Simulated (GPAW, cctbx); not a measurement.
## How far are the atoms of YSn3 from free atoms?

Aim: compute the bonding part of the density of YSn3, find which reflections carry it, and see how it biases an ordinary refinement.

The structure was built from the Cu3Au structure type, with a starting volume within about 10 % of a database entry's, and then relaxed; it need not be the stable form. All numbers below are calculated.

## Step 1: Relax the structure

The density hangs on the geometry, so cell and atoms are relaxed first, with the symmetry held. The cutoff is set higher than for the density because stress converges slowly with plane waves.

Settings: GPAW 26.7.0, PBE, 570 eV, 4×4×4 k-points, Fermi–Dirac width 0.1 eV, BFGS to 0.03 eV/Å.

```text
cell
1.0
     4.725259604    0.000000000    0.000000000
     0.000000000    4.725259604    0.000000000
     0.000000000    0.000000000    4.725259604
Y Sn
1 3
Direct
0.000000000 0.000000000 0.000000000
0.000000000 0.500000000 0.500000000
0.500000000 0.000000000 0.500000000
0.500000000 0.500000000 0.000000000
```

```console
$ OMP_NUM_THREADS=1 mpirun -n 4 gpaw python run.py > gpaw.log
```

```text
BFGS:    0      -18.589608        0.076058
BFGS:    1      -18.589844        0.068629
BFGS:    2      -18.590518        0.003749
cell  4.7121 4.7121 4.7121  90.00 90.00 90.00
volume 104.629 A^3, largest force 0.000 eV/A, largest stress 0.02 GPa
```

After 2 steps the volume has changed by -0.8 % and the energy by -0.001 eV; the largest stress left is 0.02 GPa. It took 37 s on 4 cores of Arm Neoverse N1 (shared host), peak memory 0.79 GiB.

Relaxed structure: Pm-3m (no. 221), a = 4.7121 Å, b = 4.7121 Å, c = 4.7121 Å, α = 90.00°, β = 90.00°, γ = 90.00°.

```csv
atom,mult.,x,y,z
Sn1,3,0,1/2,1/2
Y1,1,0,0,0
```

## Step 2: The all-electron density

X-rays see the whole electron density, so the PAW density is rebuilt with its core regions. Subtracting spherical free atoms from the same code cancels the cores and leaves the deformation density Δρ, the part due to bonding.

Settings: PBE, 450 eV, 5×5×5 k-points, Fermi–Dirac width 0.1 eV; primitive cell of 4 atoms.

```console
$ OMP_NUM_THREADS=1 mpirun -n 4 gpaw python run.py > gpaw.log
```

```text
|iter:   1|       0s |  -18.587239 | -0.10 |       |
|iter:   2|       1s |  -18.577674 | -2.35 | -1.56 |
|iter:   3|       2s |  -18.495500 | -1.92 | -1.59 |
...
|iter:   7|       5s |  -18.459221c| -5.93 | -3.88 |
|iter:   8|       6s |  -18.459223c| -6.76 | -4.25c|
|iter:   9|       7s |  -18.459223c| -7.63c| -5.16c|
```

```text
grid (48, 48, 48)  electrons 189.000  moved by bonding 0.593 e
deformation density beyond 0.5 A of the nuclei: max 0.033, min -0.059 e/A^3
atom        x       y       z   Voronoi charge  moment
Sn1    0.0000  0.5000  0.5000     -0.049       0.00
Sn2    0.5000  0.0000  0.5000     -0.049       0.00
Sn3    0.5000  0.5000  0.0000     -0.049       0.00
Y 4    0.0000  0.0000  0.0000      0.147       0.00
mean inner potential of superposed free atoms 20.443 V
total magnetic moment 0.000 muB
```

Deformation density in a plane through the shortest contact of the Sn atom at the origin, in 0.01 e/Å³ (clipped at ±99); x from -1.6 to 4.9 Å, y from 2.4 down to -2.4 Å:

```text
  1   1   1  -1  -3  -3  -2  -1  -1  -2  -3  -3  -1   1   1   1
  0   1   1   1   0  -1  -1  -1  -1  -1  -1   0   1   1   1   0
  0   0   1   2   1   0  -1  -1  -1  -1   0   1   2   1   0   0
  0   1   1   1  -1  -1  -1  -1  -1  -1  -1  -1   1   1   1   0
  1   1   0  -2  -3  -4  -2  -1  -1  -2  -4  -3  -2   0   1   1
  2   1  -2  -1   .  -2  -2   0   0  -2  -2   .  -1  -2   1   2
  1   0  -2   .   .  -1  -2   1   1  -2  -1   .   .  -2   0   1
  0  -1  -3  -3   .  -2   0   2   2   0  -2   .  -3  -3  -1   0
 -1  -2  -3  -3  -2  -1   1   1   1   1  -1  -2  -3  -3  -2  -1
 -1  -1  -1  -1   0   1   1   0   0   1   1   0  -1  -1  -1  -1
 -1  -1   0   1   2   2   1   0   0   1   2   2   1   0  -1  -1
 -1  -1  -1   0   1   1   1   0   0   1   1   1   0  -1  -1  -1
 -1  -1  -3  -3  -2   0   1   1   1   1   0  -2  -3  -3  -1  -1
```

Atoms in or within 0.15 Å of the plane: Sn (0.0, 0.0), Sn (3.3, 0.0) Å. Dots mark points within about 0.45 Å of a nucleus; large values next to them are atomic features.

Sn gains most (-0.05 e) and Y loses most (+0.15 e), as electronegativity suggests. Along the shortest contact from the Sn atom at the map's origin, Sn–Sn at 3.33 Å, Δρ is +0.01 e/Å³ at the midpoint: little piles up between the atoms, as is usual in a metallic crystal, which this run finds. At the midpoints of other shortest contacts it is +0.01 (Sn–Y, 3.33 Å) e/Å³. Point values carry grid noise of about 0.01 e/Å³. The run needed 9 iterations, 16 s.

## Step 3: Structure factors

The Fourier components of Δρ, added to those of the free atoms, give the static X-ray structure factors; the Mott–Bethe relation turns them into the Fourier components V of the potential that fast electrons feel.

```text
static structure factors of the conventional cell: F in electrons, V (Mott-Bethe) in volts
   h  k  l      d  |F| table  |F| free   |F| DFT   change   |V| free  |V| DFT  change %
   0  1  0  4.7121    10.950    10.914    10.870   -0.044     0.084    0.126     50.9
   0  1  1  3.3320    10.423    10.412    10.523    0.111     0.286    0.232    -18.8
   1  1  1  2.7205   155.142   155.145   154.979   -0.166    10.977   11.031      0.5
   0  2  0  2.3560   148.893   148.852   148.550   -0.303     9.763    9.837      0.8
   0  2  1  2.1073     9.125     9.132     9.090   -0.042     0.363    0.372      2.3
   1  2  1  1.9237     8.823     8.815     8.693   -0.121     0.354    0.374      5.5
   0  2  2  1.6660   130.838   130.784   130.806    0.022     7.078    7.076     -0.0
   1  2  2  1.5707     8.067     8.021     8.025    0.004     0.322    0.322     -0.1
   0  3  0  1.5707     8.067     8.021     8.024    0.003     0.322    0.322     -0.1
   0  3  1  1.4901     7.840     7.789     7.824    0.035     0.312    0.309     -1.1
   1  3  1  1.4208   121.240   121.200   121.234    0.034     5.995    5.992     -0.1
   2  2  2  1.3603   118.508   118.475   118.569    0.095     5.717    5.709     -0.1
   0  3  2  1.3069     7.202     7.155     7.202    0.048     0.288    0.284     -1.2
   1  3  2  1.2594     7.002     6.962     7.001    0.039     0.281    0.278     -1.0
```

The largest X-ray change is -0.30 e on 020, 0.2 % of |F|. For electrons V goes as (Z − F)/g², so a change of F counts against Z − F, which is small at low angle and wherever the atoms' terms cancel: |V| of 011 moves by -18.8 % (0.29 to 0.23 V) against +1.1 % in |F|. The last three rows still change by up to 0.10 e; the table stops while the angles are still low. The tabulated Hartree–Fock atoms differ from the free DFT atoms by up to 0.05 e, so the choice of reference atom matters too.

## Step 4: Convergence

Cutoff and k-mesh: one is changed at a time, to find what the result needs.

| run | ΔF 020 (e) | ΔF 111 (e) | ΔF 121 (e) | q(Sn) (e) | moved (e) | time |
| --- | --- | --- | --- | --- | --- | --- |
| 450 eV 5×5×5 | -0.303 | -0.166 | -0.121 | -0.049 | 0.593 | 16 s |
| 250 eV 5×5×5 | -0.300 | -0.168 | -0.114 | -0.050 | 0.728 | 11 s |
| 350 eV 5×5×5 | -0.304 | -0.167 | -0.121 | -0.049 | 0.616 | 13 s |
| 750 eV 5×5×5 | -0.303 | -0.165 | -0.121 | -0.049 | 0.596 | 23 s |
| 450 eV 2×2×2 | -0.421 | -0.115 | -0.143 | -0.060 | 0.679 | 11 s |
| 450 eV 3×3×3 | -0.329 | -0.175 | -0.133 | -0.047 | 0.638 | 11 s |

Within 0.01 e of the base on all three: 250 eV 5×5×5, 350 eV 5×5×5 and 750 eV 5×5×5. The largest error, 0.118 e, comes with 450 eV 2×2×2. The moved charge is off by up to 23 % among these runs. Times are from shared hosts.

## Step 5: Refining ordinary atoms against data with bonding

Routine crystallography fits spherical atoms. To see the bias, intensities are simulated from tabulated atoms plus the DFT change ΔF, so that bonding alone can misfit (3430 reflections of the full sphere, merged to the counts below, to 0.5 Å, 1.5 % proportional noise plus counting noise, assumed isotropic U as listed, Δρ smeared by the mean U) and refined with cctbx over different ranges.

| range | data | R1 | GooF | U Sn1 (true 0.0035) | U Y1 (true 0.0038) | largest shift (Å) | Δρ max, min (e/Å³) |
| --- | --- | --- | --- | --- | --- | --- | --- |
| all data | 120 | 0.0028 | 0.96 | 0.0035 | 0.0038 | 0.0000 | 0.16, -0.30 |
| low resolution, d > 0.84 | 33 | 0.0026 | 1.06 | 0.0034 | 0.0037 | 0.0000 | 0.07, -0.12 |
| high order, d < 0.75 | 76 | 0.0031 | 0.95 | 0.0035 | 0.0038 | 0.0000 | 0.18, -0.17 |
| occupancies free, d > 0.7 | 53 | 0.0025 | 0.96 | 0.0034 | 0.0037 | 0.0000 | 0.09, -0.15 |

With all data GooF is 0.96, so at this noise the bonding hardly shows; the top residual peak, near noise level, lies 2.36 Å from Sn and 2.36 Å from Sn. No U is off by more than 3 s.u. at low resolution. Symmetry fixes every coordinate, so the shifts are zero by construction. With Sn1 held at 1 and the scale free, the other occupancies refine to Y1 0.999(0.001), within three s.u. of full.

## Step 6: Answer

Bonding moves 0.59 e in the primitive cell of YSn3 and changes the structure factors of the conventional cell in the table above by at most 0.30 e (020, 0.2 %), and among reflections above 2 % of the strongest by up to 1.4 % (121). The shortest bond, Sn–Sn, has Δρ = +0.01 e/Å³ at its midpoint, with no localised bond charge. Within 0.01 e of the base on all three: 250 eV 5×5×5, 350 eV 5×5×5 and 750 eV 5×5×5. The largest error, 0.118 e, comes with 450 eV 2×2×2. The moved charge is off by up to 23 % among these runs. With all data GooF is 0.96, so at this noise the bonding hardly shows. Limits: static density, frozen cores, no spin–orbit coupling.

[Outputs are excerpts: Python notices, other lines and further rows are left out; steps that failed or that the build refused (PBEsol, TPSS) are not shown.]

[Logs are printed without paths, hosts, clocks, repeated set-up lines and the standing remarks that a program may print on its own settings, such as how far it seeks lower states.]
